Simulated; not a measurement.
# Simulated STM of CO2 on Ag(100), top site, part 2 of 3

Aim: Tersoff-Hamann images and vacuum spectra of CO2 on Ag(100), top site.

Plane-wave DFT, PBE-D3(BJ), built-in PAW (the session's first sound run).

So far. Step 2 (Relaxing the slab): The work function of the upper face is 4.28 eV.

## 3. Images and spectra

This step: plane-wave DFT, PBE-D3(BJ), built-in PAW; Tersoff-Hamann images.

In the Tersoff-Hamann model the current follows the density of the states between the Fermi level and the bias, at the tip's place. That density is a faint tail, so the mesh is dense, empty bands are added and converged tightly, and narrow windows give the spectrum.

The input, input.yaml:

```yaml
crystal:
  lattice:
    - [8.6762002052, 0.0, 0.0]
    - [0.0, 8.6762002052, 0.0]
    - [0.0, 0.0, 23.99]
  atoms:
    - { symbol: Ag, position: [0.0, 0.0, 0.3543142976] }
    - { symbol: Ag, position: [0.0, 0.33333333, 0.3543142976] }
    - { symbol: Ag, position: [0.0, 0.66666667, 0.3543142976] }
    - { symbol: Ag, position: [0.33333333, 0.0, 0.3543142976] }
    - { symbol: Ag, position: [0.33333333, 0.33333333, 0.3543142976] }
    - { symbol: Ag, position: [0.33333333, 0.66666667, 0.3543142976] }
    - { symbol: Ag, position: [0.66666667, 0.0, 0.3543142976] }
    - { symbol: Ag, position: [0.66666667, 0.33333333, 0.3543142976] }
    - { symbol: Ag, position: [0.66666667, 0.66666667, 0.3543142976] }
    - { symbol: Ag, position: [0.1670411096, 0.1670911887, 0.4390723656] }
    - { symbol: Ag, position: [0.1666015862, 0.5, 0.4394066657] }
    - { symbol: Ag, position: [0.1670411096, 0.8329088113, 0.4390723656] }
    - { symbol: Ag, position: [0.5, 0.1666527533, 0.439291771] }
    - { symbol: Ag, position: [0.5, 0.5, 0.4393156474] }
    - { symbol: Ag, position: [0.5, 0.8333472467, 0.439291771] }
    - { symbol: Ag, position: [0.8329588904, 0.1670911887, 0.4390723656] }
    - { symbol: Ag, position: [0.8333984138, 0.5, 0.4394066657] }
    - { symbol: Ag, position: [0.8329588904, 0.8329088113, 0.4390723656] }
    - { symbol: Ag, position: [0.0, 0.0, 0.5226829553] }
    - { symbol: Ag, position: [0.0, 0.3331035078, 0.5243333962] }
    - { symbol: Ag, position: [0.0, 0.6668964922, 0.5243333962] }
    - { symbol: Ag, position: [0.3331175995, 0.0, 0.5242130227] }
    - { symbol: Ag, position: [0.3333664917, 0.3332272328, 0.524279841] }
    - { symbol: Ag, position: [0.3333664917, 0.6667727672, 0.524279841] }
    - { symbol: Ag, position: [0.6668824005, 0.0, 0.5242130227] }
    - { symbol: Ag, position: [0.6666335083, 0.3332272328, 0.524279841] }
    - { symbol: Ag, position: [0.6666335083, 0.6667727672, 0.524279841] }
    - { symbol: C, position: [0.0, 0.0, 0.6622958828] }
    - { symbol: O, position: [0.0, 0.1349952743, 0.662448145] }
    - { symbol: O, position: [1.0, 0.8650047257, 0.662448145] }
kpoints:
  mp_grid: { grid: [8, 8, 1] }
hamiltonian:
  xc: pbe
  dispersion: d3bj
scf:
  occupations: { method: fermi_dirac, width: 0.05 }
  convergence: { dr2_threshold: 1.0e-09 }
  n_extra_bands: 54
efield:
  axis: 3
  dipole_correction: true
  ramp_position: 0.97
  ramp_width: 0.06
output:
  band_densities:
    - { e_range: [-0.3, 0] }
    - { e_range: [-1.0, 0] }
    - { e_range: [-2.0, 0] }
    - { e_range: [0, 0.3] }
    - { e_range: [0, 1.0] }
    - { e_range: [0, 2.0] }
    - { e_range: [-2.0, -1.8] }
    - { e_range: [-1.8, -1.6] }
    - { e_range: [-1.6, -1.4] }
    - { e_range: [-1.4, -1.2] }
    - { e_range: [-1.2, -1.0] }
    - { e_range: [-1.0, -0.8] }
    - { e_range: [-0.8, -0.6] }
    - { e_range: [-0.6, -0.4] }
    - { e_range: [-0.4, -0.2] }
    - { e_range: [-0.2, 0.0] }
    - { e_range: [0.0, 0.2] }
    - { e_range: [0.2, 0.4] }
    - { e_range: [0.4, 0.6] }
    - { e_range: [0.6, 0.8] }
    - { e_range: [0.8, 1.0] }
    - { e_range: [1.0, 1.2] }
    - { e_range: [1.2, 1.4] }
    - { e_range: [1.4, 1.6] }
    - { e_range: [1.6, 1.8] }
    - { e_range: [1.8, 2.0] }
  band_residual_tolerance: 0.0001
  dos: { projected: true, e_range: [-5, 4] }
  write_potential: true
  write_density: true
  volumetric_format: npy
```

Command:

```
dft run input.yaml --threads 4 --pin off --max-ram 12288MiB --backend cpu --events-out ev --progress --plain --runs-dir out
```

Numbers of over 12 decimals in the logs are rounded to 6 here.

What it wrote:

```text
[...]
Crystal: 30 atoms, lattice volume = 1805.882 Å³
Basis set: ecut = 420 eV, 35321 PW (Γ)
Bands: 319, of which v1, the nominal top of the filled ones, is band 265 counted from 1 (264 counted from 0)
Symmetry: 4 space group operations
[...]
k-points: 25 of 64
[...]
SCF iter   1: F=—  HF=-206332.190697 eV  |F-HF|=—  |Δ(HF+E_count)|=         —  Δρ=1.81e-3  dr2=1.45e-1  ethr=1.77e-3  p=-0.130 e·Å  D=-1.30e-2 V/Å  ΔV_dip=0.31 eV  dr2_dipole=1.43e-2  V_vac-E_F(+/−)=4.54/4.23 eV  ⟨swp⟩=12.8  Hψ=41050  notcnv=0  defer=772
[...]
SCF iter  11: F=-206332.181407 eV  HF=-206332.181407 eV  |F-HF|=5.53e-10  |Δ(HF+E_count)|=  8.73e-11  Δρ=1.02e-7  dr2=1.82e-10  ethr=1.00e-12  p=0.014 e·Å  D=1.42e-3 V/Å  ΔV_dip=-0.03 eV  dr2_dipole=9.00e-12  V_vac-E_F(+/−)=4.28/4.32 eV  ⟨swp⟩=47.5  Hψ=43949  notcnv=0
SCF 1 converged in 11 iterations: F = -206332.181407 eV  dr2 = 1.82e-10
[...]
WARN: The input density's exchange-correlation potential varies sharply where the density is thin. Do not read a vacuum level from v_tot or v_xc, or from such a field of the output density. On a cell that repeats whose density bears no net charge and no dipole along the vacuum's axis use v_es (v_loc + v_h of the components); under efield.dipole_correction with no amplitude use v_es + v_field, which holds any external [...]
SCF converged after 11 iterations
Free energy (F): -206332.181407 eV
[...]
Internal energy: -206332.104177 eV  (E = F + TS)
E sigma→0 (E₀):  -206332.142792 eV
Entropy (-TS):   -0.077229 eV (-2.574 meV/atom)
Fermi energy:    1.415803 eV
Dipole field:    D = 0.001423 V/Å  (p = 0.014206 e·Å, saw-weighted, corrected)
Work function:   Φ+ = 4.2814 eV   Φ− = 4.3155 eV
[...]
--- Band table (eV; the first three rows and the last of 25) ---
  k-point 0: bands = [... 261 lower, 0.2540, 0.2564, 0.2593, 0.2609, 0.7012, 2.4095, 2.4142, 2.4165, ... 50 higher]
  k-point 1: bands = [... 261 lower, -0.0459, 0.3925, 0.7473, 0.8242, 0.8285, 1.9040, 1.9102, 2.4567, ... 50 higher]
  k-point 2: bands = [... 261 lower, 0.1337, 0.8809, 0.9630, 1.4526, 1.4598, 1.4946, 1.4983, 2.0546, ... 50 higher]
  k-point 24: bands = [... 261 lower, 1.6826, 1.6857, 1.8801, 1.8871, 1.8883, 1.8902, 1.9817, 1.9824, ... 50 higher]
--- Band densities, each state counted as filled ---
  window                                       electrons  max residual (eV)  cut levels
  e_range: [-0.3, 0]                            2.125000             2.2e-6           0
  e_range: [-1, 0]                              6.968750             2.2e-6           0
  e_range: [-2, 0]                             13.593750             2.2e-6           0
  e_range: [0, 0.3]                             2.687500             1.7e-5           0
  e_range: [0, 1]                               8.468750             4.3e-5           0
  e_range: [0, 2]                              18.843750             4.7e-5           0
  e_range: [-2, -1.8]                           1.500000             1.1e-6           0
  e_range: [-1.8, -1.6]                         1.250000             8.9e-7           0
  e_range: [-1.6, -1.4]                         1.375000             9.4e-7           0
  e_range: [-1.4, -1.2]                         0.875000             8.6e-7           0
  e_range: [-1.2, -1]                           1.625000             1.0e-6           0
  e_range: [-1, -0.8]                           0.875000             7.5e-7           0
  e_range: [-0.8, -0.6]                         1.281250             8.3e-7           0
  e_range: [-0.6, -0.4]                         1.500000             1.5e-6           0
  e_range: [-0.4, -0.2]                         1.812500             7.9e-7           0
  e_range: [-0.2, 0]                            1.500000             2.2e-6           0
  e_range: [0, 0.2]                             2.062500             1.7e-5           0
  e_range: [0.2, 0.4]                           1.437500             1.9e-5           0
  e_range: [0.4, 0.6]                           1.718750             4.3e-5           0
  e_range: [0.6, 0.8]                           1.906250             3.7e-5           0
  e_range: [0.8, 1]                             1.343750             3.8e-5           0
  e_range: [1, 1.2]                             1.781250             2.6e-5           0
  e_range: [1.2, 1.4]                           1.781250             4.7e-5           0
  e_range: [1.4, 1.6]                           2.375000             3.3e-5           0
  e_range: [1.6, 1.8]                           2.062500             3.3e-5           0
  e_range: [1.8, 2]                             2.375000             3.2e-5           0
```

It took 7.9 min on 4 threads of Intel Xeon Platinum 8488C (Sapphire Rapids), shared host; peak memory 9.8 GiB.

Numbers from this step:

```yaml
energy_at_zero_smearing: -206332.1428 eV
work_function_upper_face: 4.281 eV
work_function_lower_face: 4.316 eV
dipole_along_the_normal: 0.01421 e·Å
decay_constant_at_minus_0p3_v: 1.131 Å⁻¹
decay_constant_at_minus_1_v: 1.144 Å⁻¹
decay_constant_at_minus_2_v: 1.157 Å⁻¹
decay_constant_at_plus_0p3_v: 1.121 Å⁻¹
decay_constant_at_plus_1_v: 1.094 Å⁻¹
decay_constant_at_plus_2_v: 0.9028 Å⁻¹
step_between_the_vacuum_levels: -0.03413 eV
```

Tip height over the top atom over a1 and a2. Constant current at the density 1.163e-07 e/Å^3, sample bias +0.3 V.

Values in Å, 12 rows by 16 columns, each cell a mean:
```
4.14 4.09 3.97 3.80 3.57 3.33 3.14 3.03 3.00 3.07 3.22 3.44 3.68 3.89 4.04 4.12
4.03 3.98 3.86 3.69 3.47 3.25 3.09 3.00 2.98 3.03 3.16 3.35 3.57 3.77 3.92 4.01
3.80 3.75 3.64 3.48 3.30 3.14 3.02 2.97 2.96 2.99 3.07 3.20 3.38 3.56 3.70 3.78
3.50 3.45 3.36 3.24 3.12 3.03 2.97 2.94 2.94 2.95 2.99 3.07 3.18 3.30 3.41 3.48
3.17 3.14 3.10 3.04 2.99 2.96 2.94 2.93 2.93 2.93 2.94 2.97 3.01 3.07 3.12 3.16
3.00 3.00 2.98 2.96 2.94 2.93 2.92 2.92 2.92 2.92 2.93 2.94 2.95 2.97 2.99 3.00
3.05 3.04 3.01 2.98 2.95 2.94 2.93 2.92 2.92 2.92 2.93 2.94 2.97 2.99 3.02 3.04
3.28 3.25 3.19 3.11 3.03 2.98 2.95 2.93 2.93 2.94 2.96 3.00 3.06 3.14 3.22 3.27
3.63 3.58 3.48 3.34 3.19 3.07 2.99 2.95 2.94 2.97 3.02 3.12 3.26 3.41 3.54 3.61
3.90 3.85 3.73 3.57 3.37 3.18 3.05 2.98 2.97 3.01 3.10 3.26 3.46 3.65 3.79 3.88
4.09 4.04 3.92 3.74 3.52 3.29 3.11 3.01 2.99 3.05 3.19 3.40 3.63 3.83 3.98 4.07
4.16 4.11 3.99 3.82 3.59 3.34 3.14 3.03 3.01 3.07 3.23 3.46 3.70 3.91 4.06 4.14
```
Columns: a1 from 0 to 0.967; rows upwards: a2 from 0 to 0.967.

Tip height over the top atom over a1 and a2. Constant current at the density 1.692e-07 e/Å^3, sample bias -0.3 V.

Ten even steps from '_' (2.83 Å) to '@' (4.16 Å), each cell a mean:
```
@@@@@@@@%%%%##**++====--::::::..::::::--====++**##%%%%@@@@@@
@@@@@@%%%%####**++==----::::......::::----==++**####%%%%@@@@
@@@@%%%%####**++++==--::::..........::::--==++++**####%%%%@@
%%%%######**++++==--::::..............::::--==++++**######%%
######****++++==----::..................::----==++++****####
**++++++++====--::::......__________......::::--====++++++++
========----::::::......______________......::::::----======
------::::::::......______________________......::::::::----
::::..........__________________________________..........::
........______________________________________________......
____________________________________________________________
......__________________________________________________....
..............__________________________________............
::::::::::::......__________________________......::::::::::
======------::::......__________________......::::------====
++++++++====----::::......__________......::::----====++++++
********++++====--::::..................::::--====++++******
%%########**++++==--::::..............::::--==++++**########
%%%%%%%%####**++====--::::..........::::--====++**####%%%%%%
@@@@@@%%%%####**++==----::::......::::----==++**####%%%%@@@@
@@@@@@@@%%%%##**++====--::::::..::::::--====++**##%%%%@@@@@@
@@@@@@@@%%%%##**++++==--::::::..::::::--==++++**##%%%%@@@@@@
```
Columns: a1 from 0 to 0.967; rows upwards: a2 from 0 to 0.967.

Tip height over the top atom over a1 and a2. Constant current at the density 3.480e-07 e/Å^3, sample bias -1 V.

Ten even steps from '0' (2.87 Å) to '9' (4.15 Å), each cell a mean:
```
999988765433221112233456788999
999887765432221112223456778899
988877654432211111223445677888
887776554322111111122345567778
776665443221111111112234456667
555554332211100000111223345555
444433221110000000001112233444
333222111100000000000111122233
221111100000000000000000111112
111100000000000000000000000111
000000000000000000000000000000
111000000000000000000000000011
111111000000000000000000011111
222221111000000000000011112222
444333221110000000001112233344
555544332111000000011123344555
666655443221110001112234455666
877766544322111111122344566777
888877654332211111223345677888
999887765432211111223456778899
999988765433221112233456788999
999988765443221112234456788999
```
Columns: a1 from 0 to 0.967; rows upwards: a2 from 0 to 0.967.

Tip height over the top atom over a1 and a2. Constant current at the density 3.748e-07 e/Å^3, sample bias -2 V.

Values in Å, 12 rows by 16 columns, each cell a mean:
```
4.12 4.07 3.96 3.79 3.58 3.36 3.19 3.09 3.07 3.13 3.26 3.46 3.68 3.87 4.02 4.10
4.00 3.95 3.84 3.68 3.48 3.28 3.13 3.05 3.03 3.08 3.20 3.37 3.57 3.76 3.90 3.99
3.77 3.73 3.62 3.47 3.30 3.15 3.04 2.99 2.97 3.01 3.09 3.22 3.38 3.54 3.68 3.76
3.48 3.44 3.35 3.23 3.11 3.02 2.96 2.93 2.92 2.94 2.98 3.06 3.17 3.29 3.40 3.46
3.15 3.13 3.07 3.01 2.96 2.92 2.89 2.88 2.88 2.88 2.90 2.94 2.98 3.04 3.10 3.14
2.98 2.97 2.94 2.92 2.89 2.88 2.86 2.86 2.85 2.86 2.87 2.88 2.90 2.93 2.96 2.98
3.03 3.01 2.98 2.94 2.91 2.89 2.87 2.86 2.86 2.87 2.88 2.90 2.92 2.96 3.00 3.02
3.27 3.24 3.17 3.09 3.01 2.95 2.91 2.89 2.89 2.90 2.93 2.97 3.04 3.13 3.20 3.26
3.61 3.56 3.47 3.33 3.19 3.07 2.99 2.95 2.94 2.97 3.02 3.12 3.26 3.40 3.52 3.59
3.88 3.83 3.72 3.56 3.38 3.20 3.08 3.01 3.00 3.04 3.13 3.28 3.46 3.64 3.78 3.86
4.06 4.01 3.90 3.74 3.53 3.32 3.16 3.07 3.05 3.11 3.23 3.42 3.63 3.82 3.96 4.05
4.14 4.09 3.98 3.81 3.60 3.38 3.20 3.10 3.08 3.14 3.28 3.48 3.70 3.90 4.04 4.12
```
Columns: a1 from 0 to 0.967; rows upwards: a2 from 0 to 0.967.

Density over a1 and a2. Constant height 3.5 Å over the top atom, sample bias +1 V.

Ten even steps from '0' (0.13 × 1e-6 e/Å³) to '9' (3.36 × 1e-6 e/Å³), each cell a mean:
```
998764321100000000000112346789
887654321100000000000112345678
766543221000000000000012234566
554432211000000000000011223445
333221110000000000000001112233
222111000000000000000000011122
111100000000000000000000000111
000000000000000000000000000000
000000000000000000000000000000
000000000000000000000000000000
000000000000000000000000000000
000000000000000000000000000000
000000000000000000000000000000
000000000000000000000000000000
111000000000000000000000000011
211111000000000000000000011111
332221110000000000000001112223
444332111000000000000011123344
665543211000000000000011234556
887654321100000000000112345678
998764321100000000000112346789
998764321100000000000112346789
```
Columns: a1 from 0 to 0.967; rows upwards: a2 from 0 to 0.967.

Local density of states 4 A over the top atom against energy, zero at the Fermi level; values in e/(Å³ eV):

```csv
energy (eV),mean over the cell,over C (atom 28),over O (atom 29)
-1.90,8.6e-9,6.1e-8,4.3e-8
-1.70,2.9e-9,2.1e-8,1.5e-8
-1.50,1.0e-8,7.2e-8,5.1e-8
-1.30,5.5e-9,4.0e-8,2.9e-8
-1.10,7.4e-9,5.3e-8,3.9e-8
-0.90,7.2e-9,5.2e-8,3.8e-8
-0.70,8.1e-8,3.5e-7,2.6e-7
-0.50,1.1e-7,5.0e-7,3.6e-7
-0.30,1.5e-7,6.9e-7,5.0e-7
-0.10,2.0e-7,9.5e-7,6.8e-7
0.10,1.4e-7,6.6e-7,4.8e-7
0.30,2.3e-7,1.1e-6,8.1e-7
0.50,1.5e-7,7.7e-7,5.6e-7
0.70,3.5e-7,1.9e-6,1.4e-6
0.90,1.3e-7,6.7e-7,5.0e-7
1.10,3.2e-7,1.7e-6,1.3e-6
1.30,1.3e-6,4.8e-6,3.7e-6
1.50,2.3e-6,8.3e-6,6.4e-6
1.70,4.0e-6,1.4e-5,1.1e-5
1.90,4.3e-6,1.5e-5,1.2e-5
```

States from -1 to 0 eV. Table of planar mean of the window's density by height over the top atom:

```csv
height over the top atom (Å),planar mean of the window's density (e/Å³)
1.50,2.8e-5
1.75,1.7e-5
2.00,1.0e-5
2.25,5.9e-6
2.50,3.4e-6
2.75,1.9e-6
3.00,1.1e-6
3.25,6.2e-7
3.50,3.5e-7
3.75,2.0e-7
4.00,1.1e-7
4.25,6.2e-8
4.50,3.5e-8
4.75,2.0e-8
5.00,1.1e-8
5.25,6.5e-9
5.50,3.8e-9
5.75,2.3e-9
6.00,1.4e-9
6.25,9.2e-10
6.50,6.7e-10
6.75,5.5e-10
```

Projected DOS per atom over height of the atomic layer and energy from the Fermi level. Layers: Ag9 Ag9 Ag9 CO2 from below.

Values in states/eV, 22 rows by 4 columns, each cell a mean:
```
0.18 0.11 0.16 2.42
0.24 0.16 0.21 0.38
0.25 0.16 0.26 0.12
0.10 0.08 0.11 0.04
0.13 0.14 0.13 0.02
0.16 0.19 0.16 0.03
0.17 0.20 0.17 0.01
0.20 0.24 0.20 0.01
0.21 0.23 0.21 0.01
0.25 0.28 0.25 0.01
0.29 0.21 0.29 0.00
0.23 0.18 0.23 0.00
0.24 0.18 0.24 0.00
0.21 0.16 0.21 0.00
0.25 0.19 0.25 0.00
0.30 0.22 0.30 0.00
1.35 1.08 1.34 0.00
3.50 3.95 3.46 0.00
5.23 2.83 5.23 0.01
3.85 1.56 3.82 0.01
3.83 3.03 3.85 0.04
2.91 2.80 2.91 3.15
```
Columns: height of the atomic layer (Å) from 8.5 to 15.9 (not evenly spaced); rows upwards: energy from the Fermi level (eV) from -4.97 to 3.92.

Band density in the cb plane at fractional x = 0.000, with atoms of Ag and C and O within 0.2 Å of it.

Ten steps, logarithmic in the rise over the least value, from '0' (0.00 × 1e-2 Å⁻³) to '9' (2.22 × 1e-2 Å⁻³), each cell a mean:
```
34676798644555447986765311223210000000000000
34567666445555545666664313521110000000000000
34566665555555555566654215732100000000000000
34566665555555555666654204521000000000000000
34566665555555555566654210100000000000000000
34566665545555545666654310000000000000000000
34566788544555447886664321000000000000000000
34666799644554458996765321000000000000000000
34566687544554446876765321000000000000000000
34566665555555545666654321000000000000000000
34566665555555555666654321000000000000000000
34556665555555555666654321000000000000000000
34566665555555555566654321000000000000000000
34566676445555445766664321000000000000000000
34566798644554447986765321000000000000000000
34666798644554458986765321000000000000000000
34566676545555446776664321000000000000000000
34566665555555555566654310000000000000000000
34566665555555555666654202311000000000000000
34566665555555555666654215632100000000000000
34566665555555555666664314631110000000000000
34667687545555446876765311312210000000000000
34676799644554458986765420134210000000000000
```
Columns run along c (16.0 Å, from fractional 0.26 to 0.93 of the cell), rows up along b (8.7 Å). Atoms in or near the plane, at fractional coordinates: Ag at (0.35, 0.00), Ag at (0.35, 0.33), Ag at (0.35, 0.67), Ag at (0.52, 0.00), Ag at (0.52, 0.33), Ag at (0.52, 0.67), C at (0.66, 0.00), O at (0.66, 0.13), O at (0.66, 0.87).

Band density in the cb plane at fractional x = 0.000, with atoms of Ag and C and O within 0.2 Å of it.

Ten steps, logarithmic in the rise over the least value, from '0' (0.000 Å⁻³) to '9' (0.078 Å⁻³), each cell a mean:
```
68975445544689666542011221000000000000000000
66655555555566666531133111000000000000000000
66655555555556665431265210000000000000000000
66655555555556665431143210000000000000000000
66655555555556665431011000000000000000000000
66655555555566666532100000000000000000000000
68875445444589766532100000000000000000000000
69985444444699766542100000000000000000000000
67865445444578666542100000000000000000000000
66655555555556666532100000000000000000000000
66655555555556665432100000000000000000000000
66655555555556665432100000000000000000000000
66655555555556665432100000000000000000000000
66755555555567666532100000000000000000000000
68975444444689766542100000000000000000000000
68985444444689766542100000000000000000000000
67765455554567666532100000000000000000000000
66655555555556665432000000000000000000000000
66655555555556665431032100000000000000000000
66655555555556665431255210000000000000000000
66655555555556666431155211000000000000000000
67865455554578666542022121000000000000000000
69985444444699766542012331000000000000000000
```
Columns run along c (16.0 Å, from fractional 0.33 to 1.00 of the cell), rows up along b (8.7 Å). Atoms in or near the plane, at fractional coordinates: Ag at (0.35, 0.00), Ag at (0.35, 0.33), Ag at (0.35, 0.67), Ag at (0.52, 0.00), Ag at (0.52, 0.33), Ag at (0.52, 0.67), C at (0.66, 0.00), O at (0.66, 0.13), O at (0.66, 0.87).

[end of part 2 of 3]

[Logs are printed without paths, hosts, clocks, repeated set-up lines and the standing remarks that a program may print on its own settings, such as how far it seeks lower states.]

[Hosts, paths, dates, database ids (printed as entryN), source tags and the programs' standing remarks are cut or masked in the printed files.]
